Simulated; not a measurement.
# Stack of VSi2P4 under Y2CF2 MXene, shifted by a third of the diagonal in a perpendicular field, part 3 of 4

Wanted: the out-of-plane response of the stack of VSi2P4 under Y2CF2 MXene, shifted by a third of the diagonal. A positive field points along +c.

Plane-wave DFT, LDA, built-in PAW.

So far. Step 8 (Atoms held, field 0.3 V/Å): The dipole is 0.381 e·Å, 0.303 e·Å from its value without field.

## 9. Response, atoms held

This step: plane-wave DFT, LDA, built-in PAW; response to a field along the normal, atoms held.

The dipoles give the slope, and the difference of two potentials shows where the field is screened.

This step gave:

```yaml
equivalent_conductor_thickness_p_eps_0ae: 17.62 Å
distance_between_the_outer_atoms: 16.55 Å
```

The dipole of the cell by applied field:

```csv
applied field (V/Å),dipole of the cell (e·Å)
-0.050,0.0276
0.000,0.0781
0.050,0.129
0.100,0.179
0.200,0.280
0.300,0.381
```

Local field over the applied field, running mean. From the potentials at -0.05 and 0.05 V/Å; running mean over 2.5 Å. Table of local field over applied field by z:

```csv
z (Å),local field over applied field
4.5,0.999
5.0,0.995
5.5,0.986
6.0,0.960
6.5,0.897
7.0,0.777
7.5,0.609
8.0,0.430
8.5,0.256
9.0,0.125
9.5,0.0678
10.0,0.0610
10.5,0.0645
11.0,0.0740
11.5,0.0687
12.0,0.0478
12.5,0.0322
13.0,0.0154
13.5,0.00380
14.0,0.00343
14.5,-1.4e-4
15.0,-0.00811
15.5,-0.00584
16.0,-0.00381
16.5,-0.00367
17.0,-0.00130
17.5,0.00130
18.0,0.00341
18.5,0.00784
19.0,0.0135
19.5,0.0181
20.0,0.0211
20.5,0.0198
21.0,0.0102
21.5,-0.00465
22.0,-0.0104
22.5,-5.7e-4
23.0,0.0221
23.5,0.0665
24.0,0.130
24.5,0.209
25.0,0.307
25.5,0.440
26.0,0.585
26.5,0.726
27.0,0.846
27.5,0.934
28.0,0.977
28.5,0.993
29.0,0.998
29.5,0.999
30.0,1.000
```

The induced electron density oscillates, so the rows of the table below give means over windows of 0.5 Å about each position, cut where the curve ends. Its maxima inside the range that stand out by 2 % of the span (Å: e/Å³ per V/Å): 7.92: 0.00361, 9.36: 7.8e-4, 11.09: 5.5e-4, 12.24: 7.2e-4, 13.53: 0.00104, 15.26: 1.3e-4, 16.99: 7.2e-5, 21.88: 3.9e-4, 23.47: -3.8e-4, 24.91: -6.2e-4, 25.77: -0.00131. Its minima: 8.93: 4.2e-4, 10.22: -0.00132, 11.66: 1.1e-4, 13.10: -9.5e-4, 14.68: -1.6e-4, 16.27: -1.4e-4, 19.15: -1.6e-4, 23.03: -0.00128, 24.33: -0.00107, 25.48: -0.00201, 26.20: -0.00288.

Electrons, planar mean, per unit field. The induced electron density by z; means over each step:

```csv
z (Å),induced electron density (e/Å³ per V/Å)
4.5,5.8e-6
5.0,2.0e-5
5.5,6.4e-5
6.0,2.0e-4
6.5,5.6e-4
7.0,0.00138
7.5,0.00270
8.0,0.00343
8.5,0.00181
9.0,5.7e-4
9.5,4.3e-4
10.0,-9.9e-4
10.5,-5.4e-4
11.0,4.5e-4
11.5,2.5e-4
12.0,4.4e-4
12.5,4.0e-4
13.0,-6.1e-4
13.5,4.9e-4
14.0,1.2e-4
14.5,-9.6e-5
15.0,-5.0e-6
15.5,8.8e-5
16.0,-7.3e-5
16.5,-8.2e-5
17.0,4.9e-5
17.5,-3.7e-5
18.0,-3.0e-5
18.5,-1.0e-5
19.0,-1.3e-4
19.5,-1.1e-4
20.0,-3.1e-6
20.5,2.2e-5
21.0,1.3e-4
21.5,2.3e-4
22.0,3.6e-4
22.5,2.8e-5
23.0,-9.7e-4
23.5,-5.0e-4
24.0,-6.9e-4
24.5,-9.5e-4
25.0,-8.6e-4
25.5,-0.00167
26.0,-0.00229
26.5,-0.00219
27.0,-9.5e-4
27.5,-3.2e-4
28.0,-9.9e-5
28.5,-3.0e-5
29.0,-9.0e-6
29.5,-2.8e-6
30.0,-9.2e-7
```

By hand: between -0.05 and 0.05 V/Å the dipole changes by 0.1010 e·Å, a slope of 1.010 e·Å²/V. A perfect conductor of thickness t has p = ε₀AEt, so t = 180.95 × 1.010 / 10.369 = 17.62 Å (e/ε₀ = 180.95 V·Å, A in Å²).

The induced dipole is that of a conductor 17.62 Å thick.

## 10. Relaxing in the field, field 0.1 V/Å

This step: plane-wave DFT, LDA, built-in PAW.

Now the atoms may follow the field. A weak field makes forces of meV/Å to tens of meV/Å, so the force tolerance is set well below the usual one.

File input.yaml:

```yaml
crystal:
  lattice:
    - [3.4602927029, 0.0, 0.0]
    - [-1.7301463515, 2.9967013853, 0.0]
    - [0.0, 0.0, 34.5512422004]
  atoms:
    - { symbol: P, position: [0.0, 0.0, 0.2604826752] }
    - { symbol: Si, position: [0.3333333333, 0.6666666667, 0.2897750438] }
    - { symbol: P, position: [0.3333333333, 0.6666666667, 0.3549097446] }
    - { symbol: V, position: [0.0, 0.0, 0.3929420387] }
    - { symbol: P, position: [0.3333333333, 0.6666666667, 0.4310404546] }
    - { symbol: Si, position: [0.3333333333, 0.6666666667, 0.4957788872] }
    - { symbol: P, position: [0.0, 0.0, 0.5252777526] }
    - { symbol: F, position: [0.6666666667, 0.3333333333, 0.5961562898] }
    - { symbol: "Y", position: [0.0, 0.0, 0.626311188] }
    - { symbol: C, position: [0.3333333333, 0.6666666667, 0.6670035634] }
    - { symbol: "Y", position: [0.6666666667, 0.3333333333, 0.7064216372] }
    - { symbol: F, position: [0.0, 0.0, 0.7395173248] }
kpoints:
  mp_grid: { grid: [12, 12, 1] }
hamiltonian:
  xc: lda
scf:
  occupations: { method: fermi_dirac, width: 0.02585 }
  convergence: { dr2_threshold: 1.0e-10 }
efield:
  axis: 3
  dipole_correction: true
  ramp_position: 0.9553
  ramp_width: 0.0803
  amplitude: 0.1
relax:
  f_tol: 0.001
  max_steps: 60
output:
  write_potential: true
  write_density: true
  volumetric_format: npy
```

The run is started by

```
$ dft run input.yaml --threads 4 --pin off --max-ram 12288MiB --backend cpu --events-out ev --progress --plain --runs-dir out
```

Numbers of over 12 decimals in the logs are rounded to 6 here.

The program printed:

```text
[...]
Crystal: 12 atoms, lattice volume = 358.278 Å³
Basis set: ecut = 420 eV, 6997 PW (Γ)
Bands: 53, of which v1, the nominal top of the filled ones, is band 41 counted from 1 (40 counted from 0)
Symmetry: 6 space group operations
[...]
k-points: 19 of 144 (time reversal used)
[...]
SCF iter   1: F=—  HF=-16318.719990 eV  |F-HF|=—  |Δ(HF+E_count)|=         —  Δρ=6.21e-2  dr2=2.93e1  ethr=3.10e-3  p=0.107 e·Å  D=5.40e-2 V/Å  ΔV_dip=-1.87 eV  dr2_dipole=1.20e0  V_vac-E_F(+/−)=8.63/7.38 eV  ⟨swp⟩=9.7  Hψ=5460  notcnv=0  defer=17
[...]
SCF iter  20: F=-16311.704942 eV  HF=-16311.704942 eV  |F-HF|=5.46e-12  |Δ(HF+E_count)|=  5.46e-11  Δρ=6.07e-8  dr2=2.53e-11  ethr=1.00e-12  p=0.179 e·Å  D=9.05e-2 V/Å  ΔV_dip=-3.13 eV  dr2_dipole=4.06e-14  V_vac-E_F(+/−)=5.01/5.02 eV  ⟨swp⟩=6.7  Hψ=5931  notcnv=0
SCF 1 converged in 20 iterations: F = -16311.704942 eV  dr2 = 2.53e-11
[...]
relax step   1: F+E_penalty+E_count = -16311.70494232 eV  Δ(F+E_penalty+E_count) = +0.000e0 eV  max|allowed force component| = 8.090e-2 eV/Å  Δτ_max = 0.0000 Å  (20 SCF iters, accepted)
[...]
SCF iter   9: F=-16311.704751 eV  HF=-16311.704751 eV  |F-HF|=3.91e-10  |Δ(HF+E_count)|=   1.66e-9  Δρ=1.60e-7  dr2=6.91e-11  ethr=1.00e-12  p=0.186 e·Å  D=9.38e-2 V/Å  ΔV_dip=-3.24 eV  dr2_dipole=7.27e-12  V_vac-E_F(+/−)=4.90/5.02 eV  ⟨swp⟩=8.1  Hψ=5550  notcnv=0
SCF 2 converged in 9 iterations: F = -16311.704751 eV  dr2 = 6.91e-11
relax step   2: F+E_penalty+E_count = -16311.70475149 eV  Δ(F+E_penalty+E_count) = +1.908e-4 eV  max|allowed force component| = 1.107e-1 eV/Å  Δτ_max = 0.0085 Å  (9 SCF iters, rejected (line search))
SCF iter   1: F=—  HF=-16311.705638 eV  |F-HF|=—  |Δ(HF+E_count)|=         —  Δρ=9.12e-4  dr2=5.05e-2  ethr=8.80e-4  p=0.186 e·Å  D=9.38e-2 V/Å  ΔV_dip=-3.24 eV  dr2_dipole=2.26e-2  V_vac-E_F(+/−)=4.91/5.03 eV  ⟨swp⟩=2.4  Hψ=1438  notcnv=0  defer=101
[...]
SCF iter   9: F=-16311.705147 eV  HF=-16311.705147 eV  |F-HF|=2.18e-10  |Δ(HF+E_count)|=  5.51e-10  Δρ=9.52e-8  dr2=2.57e-11  ethr=1.00e-12  p=0.183 e·Å  D=9.23e-2 V/Å  ΔV_dip=-3.19 eV  dr2_dipole=2.46e-15  V_vac-E_F(+/−)=4.95/5.02 eV  ⟨swp⟩=6.2  Hψ=5888  notcnv=0
SCF 3 converged in 9 iterations: F = -16311.705147 eV  dr2 = 2.57e-11
relax step   3: F+E_penalty+E_count = -16311.70514714 eV  Δ(F+E_penalty+E_count) = -2.048e-4 eV  max|allowed force component| = 4.310e-3 eV/Å  Δτ_max = 0.0037 Å  (9 SCF iters, accepted)
[...]
relax step   4: F+E_penalty+E_count = -16311.70514831 eV  Δ(F+E_penalty+E_count) = -1.174e-6 eV  max|allowed force component| = 1.616e-3 eV/Å  Δτ_max = 0.0012 Å  (7 SCF iters, accepted)
[...]
relax step   5: F+E_penalty+E_count = -16311.70514834 eV  Δ(F+E_penalty+E_count) = -2.288e-8 eV  max|allowed force component| = 2.502e-3 eV/Å  Δτ_max = 0.0004 Å  (7 SCF iters, accepted)
SCF iter   1: F=—  HF=-16311.705061 eV  |F-HF|=—  |Δ(HF+E_count)|=         —  Δρ=1.62e-5  dr2=2.47e-6  ethr=7.34e-8  p=0.183 e·Å  D=9.23e-2 V/Å  ΔV_dip=-3.19 eV  dr2_dipole=1.23e-7  V_vac-E_F(+/−)=4.95/5.02 eV  ⟨swp⟩=2.6  Hψ=1563  notcnv=0  defer=99
[...]
SCF iter   6: F=-16311.705149 eV  HF=-16311.705149 eV  |F-HF|=4.37e-11  |Δ(HF+E_count)|=  1.02e-10  Δρ=8.33e-8  dr2=3.80e-11  ethr=1.00e-12  p=0.183 e·Å  D=9.23e-2 V/Å  ΔV_dip=-3.19 eV  dr2_dipole=1.26e-12  V_vac-E_F(+/−)=4.95/5.02 eV  ⟨swp⟩=7.7  Hψ=5346  notcnv=0
SCF 6 converged in 6 iterations: F = -16311.705149 eV  dr2 = 3.80e-11
relax step   6: F+E_penalty+E_count = -16311.70514872 eV  Δ(F+E_penalty+E_count) = -3.812e-7 eV  max|allowed force component| = 3.890e-4 eV/Å  Δτ_max = 0.0002 Å  (6 SCF iters, accepted)
[...]
the band table was solved once a step of the walk had ended and its energy, with any forces and stress, was formed, with the checks that follow a solve (6140 applications of the Hamiltonian). They found nothing against the state; the energy, forces and stress were not computed again (output.eigenvalues in the input reference)
[...]
SCF converged after 6 iterations
Free energy (F): -16311.705149 eV
[...]
Internal energy: -16311.694983 eV  (E = F + TS)
E sigma→0 (E₀):  -16311.700066 eV
Entropy (-TS):   -0.010166 eV (-0.847 meV/atom)
Fermi energy:    2.513752 eV
Dipole field:    D = 0.092295 V/Å  (p = 0.182741 e·Å, saw-weighted, corrected)
Work function:   not extracted (applied field tilts the vacuum); planar V_es + V_field profile in the machine report
[...]
--- Forces (eV/Å), atoms counted from 1 ---
  atom   1  P      0.00000000    -0.00000000    -0.00001868
  atom   2  Si    -0.00000000     0.00000000     0.00010372
  atom   3  P      0.00000000    -0.00000000    -0.00015844
  atom   4  V      0.00000000     0.00000000     0.00015778
  atom   5  P      0.00000000    -0.00000000    -0.00019779
  atom   6  Si    -0.00000000     0.00000000     0.00002365
  atom   7  P      0.00000000    -0.00000000     0.00019264
  atom   8  F      0.00000000     0.00000000    -0.00021036
  atom   9  Y     -0.00000000     0.00000000     0.00041186
  atom  10  C      0.00000000    -0.00000000    -0.00011750
  atom  11  Y      0.00000000    -0.00000000     0.00004268
  atom  12  F      0.00000000    -0.00000000     0.00004469
  max |Σ_I F_I| component: 2.74e-4 eV/Å
--- Band table (eV; the first three rows and the last of 19) ---
  k-point 0: bands = [... 37 lower, 2.1038, 2.5790, 2.5790, 2.9409, 5.2159, 5.2159, 5.4447, 5.4738, ... 8 higher]
  k-point 1: bands = [... 37 lower, 2.0718, 2.3496, 2.5399, 2.9445, 4.9625, 5.1840, 5.3664, 5.3694, ... 8 higher]
  k-point 2: bands = [... 37 lower, 1.7773, 1.9559, 2.4565, 2.8066, 4.5642, 4.7161, 4.8686, 5.2822, ... 8 higher]
  k-point 18: bands = [... 37 lower, 1.1776, 1.7311, 1.7586, 2.9036, 3.4193, 4.1692, 4.1846, 4.8466, ... 8 higher]
--- Relaxed structure (6 steps of the walk, 5 accepted, 0 SCFs on fresh bases) ---
  F+E_penalty+E_count = -16311.70514872 eV   max|allowed force component| = 3.890e-4 eV/Å
  atoms:
    - { symbol: P, position: [-1.2328677832428474e-17, -3.392348130870897e-17, 0.260502] }
    - { symbol: Si, position: [0.333333, 0.666667, 0.289812] }
    - { symbol: P, position: [0.333333, 0.666667, 0.354916] }
    - { symbol: V, position: [-1.2331952243118833e-17, -3.392348130870897e-17, 0.392952] }
    - { symbol: P, position: [0.333333, 0.666667, 0.431043] }
    - { symbol: Si, position: [0.333333, 0.666667, 0.495780] }
    - { symbol: P, position: [-1.23380123837849e-17, -3.392348130870895e-17, 0.525272] }
    - { symbol: F, position: [0.666667, 0.333333, 0.596150] }
    - { symbol: Y, position: [-1.2335576451337171e-17, -3.39234813087089e-17, 0.626312] }
    - { symbol: C, position: [0.333333, 0.666667, 0.666991] }
    - { symbol: Y, position: [0.666667, 0.333333, 0.706490] }
    - { symbol: F, position: [-1.2380204294206207e-17, -3.39234813087089e-17, 0.739397] }
```

Run time: 67 s. Hardware: 4 threads of Arm Neoverse V1, shared host; peak memory 0.86 GiB; 4.4 min of CPU time.

Hardly anything moved in the relaxation; the energy changed by under 0.2 meV an atom.

Numbers from this step:

```
energy at zero smearing : -16311.7001 eV
dipole along the normal : 0.1827 e·Å
```

The relaxation took 6 steps and lowered the energy by 2.1e-4 eV; the largest force on the free atoms ends at 3.9e-4 eV/Å.

The dipole is 0.183 e·Å, 0.105 e·Å from its value without field.

## 11. Field on, atoms free, field -0.1 V/Å

The opposite sign, again from the field-free geometry; the difference of the two cancels what relaxes without a field.

input.yaml, as its differences from that of step 10:

```diff
@@ -30,3 +30,3 @@
   ramp_width: 0.0803
-  amplitude: 0.1
+  amplitude: -0.1
 relax:
```

The program printed:

```text
[...]
Crystal: 12 atoms, lattice volume = 358.278 Å³
Basis set: ecut = 420 eV, 6997 PW (Γ)
Bands: 53, of which v1, the nominal top of the filled ones, is band 41 counted from 1 (40 counted from 0)
Symmetry: 6 space group operations
[...]
k-points: 19 of 144 (time reversal used)
[...]
- { symbol: P, position: [-1.2334356438024876e-17, -3.392348130870895e-17, 0.525282] }
    - { symbol: F, position: [0.666667, 0.333333, 0.596161] }
    - { symbol: Y, position: [-1.2336472586749149e-17, -3.392348130870892e-17, 0.626309] }
    - { symbol: C, position: [0.333333, 0.666667, 0.667010] }
    - { symbol: Y, position: [0.666667, 0.333333, 0.706370] }
    - { symbol: F, position: [-1.2301597802657268e-17, -3.3923481308708915e-17, 0.739610] }
[key lines of the parts left out:]
SCF converged after 7 iterations
Free energy (F): -16311.689428 eV
Fermi energy:    2.516683 eV
Dipole field:    D = -0.012903 V/Å  (p = -0.025548 e·Å, saw-weighted, corrected)
```

It took 55 s on 4 threads; peak memory 0.86 GiB; 3.6 min of CPU time.

No atom moved by 0.005 Å in the relaxation.

Numbers from this step:

| Item | Value |
| --- | --- |
| energy at zero smearing | -16311.6843 eV |
| dipole along the normal | -0.02555 e·Å |

The relaxation took 4 steps and lowered the energy by 1.2e-4 eV; the largest force on the free atoms ends at 9.2e-4 eV/Å.

The dipole is -0.0255 e·Å, -0.104 e·Å from its value without field.

## 12. Response, atoms relaxed

This step: plane-wave DFT, LDA, built-in PAW; response to a field along the normal, atoms relaxed.

The same analysis on the two relaxed runs holds the ionic part too; their mesh is coarser, so small differences from the held value can come from that.

This step gave:

```yaml
equivalent_conductor_thickness_p_eps_0ae: 18.17 Å
```

Dipole of the cell against applied field:

```csv
applied field (V/Å),dipole of the cell (e·Å)
-0.1000,-0.0255
0.1000,0.183
```

Local field over the applied field, running mean. From the potentials at -0.1 and 0.1 V/Å; running mean over 2.5 Å. The local field over applied field by z:

z (Å), local field over applied field and a bar from the least value:
```
        5      0.996 ##############################
        6      0.962 #############################
        7      0.815 #########################
        8      0.467 #################
        9      0.064 #######
       10     -0.001 #####
       11      0.040 ######
       12      0.109 ########
       13     -0.036 ####
       14      0.020 ######
       15     -0.004 #####
       16      0.004 #####
       17      0.000 #####
       18      0.013 ######
       19      0.007 ######
       20      0.009 ######
       21     -0.003 #####
       22      0.046 #######
       23      0.041 ######
       24     -0.218 
       25      0.055 #######
       26      0.589 ####################
       27      0.738 ########################
       28      0.970 #############################
       29      0.998 ##############################
       30      1.000 ##############################
```

Electrons, planar mean, per unit field. Table of induced electron density by z:

```csv
z (Å),induced electron density (e/Å³ per V/Å)
5,1.8e-5
6,1.8e-4
7,0.00122
8,0.00197
9,-0.00196
10,0.00114
11,0.00188
12,1.6e-4
13,-0.00398
14,0.00685
15,2.2e-4
16,-2.1e-4
17,4.7e-4
18,-3.5e-4
19,-6.1e-4
20,0.00134
21,-0.00300
22,9.4e-4
23,-0.00315
24,-0.0186
25,0.0530
26,-0.0477
27,-0.00155
28,-9.6e-5
29,-7.6e-6
30,-8.6e-7
```

The induced dipole is that of a conductor 18.17 Å thick.

## 13. The same run with other settings

This step: plane-wave DFT, LDA, built-in PAW.

An input spoilt on purpose, to show how the run answers: it repeats the earlier run at 0.05 V/Å with efield.axis from 3 to 1, and scf.max_iter set to 100.

input.yaml, as its differences from that of step 11:

```diff
@@ -19,3 +19,6 @@
 kpoints:
-  mp_grid: { grid: [12, 12, 1] }
+  mp_grid: { grid: [18, 18, 1] }
+  band_path:
+    path: [[0, 0, 0], [0.5, 0, 0], [0.33333333, 0.33333333, 0], [0, 0, 0]]
+    npoints: 16
 hamiltonian:
@@ -25,11 +28,9 @@
   convergence: { dr2_threshold: 1.0e-10 }
+  max_iter: 100
 efield:
-  axis: 3
+  axis: 1
   dipole_correction: true
-  ramp_position: 0.9553
-  ramp_width: 0.0803
-  amplitude: -0.1
-relax:
-  f_tol: 0.001
-  max_steps: 60
+  ramp_position: 0.97
+  ramp_width: 0.06
+  amplitude: 0.05
 output:
```

The program printed:

```text
Engine: dft, aarch64-unknown-linux-gnu
Pseudopotentials: kind: paw
Pseudopotential: P, paw, valence charge 5, recommended cutoff 420 eV (normal), P.paw
Pseudopotential: Si, paw, valence charge 4, recommended cutoff 420 eV (normal), Si.paw
Pseudopotential: V, paw, valence charge 13, recommended cutoff 420 eV (normal), V.paw
Pseudopotential: F, paw, valence charge 7, recommended cutoff 420 eV (normal), F.paw
Pseudopotential: Y, paw, valence charge 11, recommended cutoff 420 eV (normal), Y.paw
Pseudopotential: C, paw, valence charge 4, recommended cutoff 420 eV (normal), C.paw
Functional definition: SPW92
  exchange = slater_x
  correlation = pw_c
Crystal: 12 atoms, lattice volume = 358.278 Å³
Basis set: ecut = 420 eV, 6997 PW (Γ)
Bands: 53, of which v1, the nominal top of the filled ones, is band 41 counted from 1 (40 counted from 0)
Symmetry: 2 space group operations
k-points: 91 of 324 (time reversal used)
Non-local potential: P, projectors of the file, l = 0: 2, l = 1: 2, l = 2: 2
Non-local potential: Si, projectors of the file, l = 0: 2, l = 1: 2, l = 2: 2
Non-local potential: V, projectors of the file, l = 0: 3, l = 1: 2, l = 2: 3, l = 3: 1
Non-local potential: F, projectors of the file, l = 0: 2, l = 1: 2, l = 2: 1
Non-local potential: Y, projectors of the file, l = 0: 3, l = 1: 2, l = 2: 2, l = 3: 1
Non-local potential: C, projectors of the file, l = 0: 2, l = 1: 2, l = 2: 1
PAW form: soft (Blöchl's): semilocal exchange-correlation on the pseudo side does not see the compensation charge
PAW frozen core: P, regenerated for the run's functional, and the local potential with it (the file was generated under x = pbe(κ = 0.804, μ = 0.219515), c = pbe(β = 0.066725))
PAW frozen core: Si, regenerated for the run's functional, and the local potential with it (the file was generated under x = pbe(κ = 0.804, μ = 0.219515), c = pbe(β = 0.066725))
PAW frozen core: V, regenerated for the run's functional, and the local potential with it (the file was generated under x = pbe(κ = 0.804, μ = 0.219515), c = pbe(β = 0.066725))
PAW frozen core: F, regenerated for the run's functional, and the local potential with it (the file was generated under x = pbe(κ = 0.804, μ = 0.219515), c = pbe(β = 0.066725))
PAW frozen core: Y, regenerated for the run's functional, and the local potential with it (the file was generated under x = pbe(κ = 0.804, μ = 0.219515), c = pbe(β = 0.066725))
PAW frozen core: C, regenerated for the run's functional, and the local potential with it (the file was generated under x = pbe(κ = 0.804, μ = 0.219515), c = pbe(β = 0.066725))
PAW one-centre angular grid: P, 110 points (default); XC on 64 Gauss nodes
PAW one-centre angular grid: Si, 110 points (default); XC on 64 Gauss nodes
PAW one-centre angular grid: V, 590 points (default); XC on 64 Gauss nodes
PAW one-centre angular grid: F, 110 points (default); XC on 64 Gauss nodes
PAW one-centre angular grid: Y, 590 points (default); XC on 64 Gauss nodes
PAW one-centre angular grid: C, 110 points (default); XC on 64 Gauss nodes
Initial density: superposition of atomic densities (neutral atoms: chi_scale 0, normalization atom, screened)
Initial wavefunctions: pseudopotential atomic-orbital guess
Functional: x = slater, c = lda
Error: efield: ion 0 (P) at fractional coordinate 0.0000 along the field axis lies inside the sawtooth ramp with 2 of the planes that the density is read on at each end, [0.8867, 0.1133] — the ramp must sit in vacuum (an ion there feels the fictitious reversed slope); set or move the ramp (efield.ramp_position / ramp_width) or move the geometry
```

Elapsed: 0.62 s, on 4 threads; peak memory 0.87 GiB.

The program refused the input before any cycle.

The program's message: “Error: efield: ion 0 (P) at fractional coordinate 0.0000 along the field axis lies inside the sawtooth ramp with 2 of the planes that the density is read on at each end, [0.8867, 0.1133] — the ramp mu …”

The fault put into the input: the field along an axis without vacuum.

(Continued in part 4 of 4.)

[Logs are printed without paths, hosts, clocks, repeated set-up lines and the standing remarks that a program may print on its own settings, such as how far it seeks lower states.]

[Hosts, paths, dates, database ids (printed as entryN), source tags and the programs' standing remarks are cut or masked in the printed files.]

[Maps of the electrostatic potential energy from the program leave out the sawtooth potential of an applied field or a dipole correction, so their vacuum need not be flat; planar profiles and work functions include it.]
